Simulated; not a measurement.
# Settings and their price: AlP(110)/C(110) interface (114 atoms)

The cell holds 114 atoms: 12 Al, 12 P and 90 C. Its edges and angles: a = 10.813 Å, b = 7.646 Å, c = 22.677 Å, α = 90.0°, β = 90.0°, γ = 90.0°. It derives from AlP and C. Zinc-blende AlP(110), 3 repeat layers, 4 surface cells, strained -1.03 and -1.03 %; diamond-structure C(110), 5 layers, 9 cells, +1.05 and +1.05 %; outer planes 1.78 Å apart, 12 Å of vacuum above; not relaxed, displaced by a Gaussian of 0.02 Å. Regions: AlP, 24 atoms (12 Al and 12 P); C, 90 atoms (90 C). Vacuum lies along c.

Geometry: as built.

Reference run: Kohn-Sham DFT, PBE, PAW (set soft_2), plane waves, cutoff 420 eV, k-mesh 1×2×1, fermi-dirac smearing of 0.05 eV.

- r.m.s. force component: 1.562 eV/Å
- spacing of highest filled and lowest empty level: 0.0837 eV
- SCF cycles: 13
- time: 78 s on 4 threads of Arm Neoverse V2, shared host

Q: Estimate how much each variant changes the results, and its time and memory.
- support functions high
- dispersion D4
- functional RPBE
- cutoff 600 eV
- basis.ecutwfc = "14.7 Ry", scf.convergence.dr2_threshold = 0.0001 and scf.lower_state_search = "light"

Each row is set against the plane-wave reference (Kohn-Sham DFT, PBE, PAW (set soft_2), plane waves; r.m.s. force component 1.56 eV/Å). Energies are set beside the reference only for runs with its functional, potentials and electron count. Times are for 4 threads of Arm Neoverse V2, shared host. The reference's time includes the DOS and grids, which some other runs skip.

```csv
run,"Δ force, r.m.s. (meV/Å)",share of r.m.s. force (%),Δ energy (meV/atom),cycles,time,host memory (GiB)
reference,-,-,-,13,78 s,6.4
support functions high,0.508,0.0325,-3.22,24,7.7 min,6.7
dispersion D4,34.1,2.19,-,13,72 s,6.3
functional RPBE,50.4,3.23,-,13,70 s,6.3
cutoff 600 eV,0.66,0.0422,-2.88,13,2.1 min,6.4
"basis.ecutwfc = "14.7 Ry", scf.convergence.dr2_threshold = 0.0001 and scf.lower_state_search = "light"",530,34.0,1307,9,25 s,2.3
```

Among the changes of functional, dispersion, potentials or spin set against this reference, functional RPBE moves the forces most, by 50 meV/Å r.m.s. (3.2 %). Among numerical settings the force difference runs from 0.51 meV/Å (support functions high) to 530 meV/Å (basis.ecutwfc = "14.7 Ry", scf.convergence.dr2_threshold = 0.0001 and scf.lower_state_search = "light"). At 114 atoms the run with support functions high takes roughly 5.9 times the time of plane waves (whose run also made extra analyses, so the like-for-like ratio is larger), in 24 SCF cycles against 13. Differences between support functions and plane waves include what basis error the plane-wave run still has. The slab bears a dipole and has periodic images along its normal, so a spurious field crosses the vacuum. The main run has no spin polarisation, so any moments at edges, vacancies or dangling bonds can't form in it.

[Logs are printed without paths, hosts, clocks, repeated set-up lines and the standing remarks that a program may print on its own settings, such as how far it seeks lower states.]

[Hosts, paths, dates, database ids (printed as entryN), source tags and the programs' standing remarks are cut or masked in the printed files.]
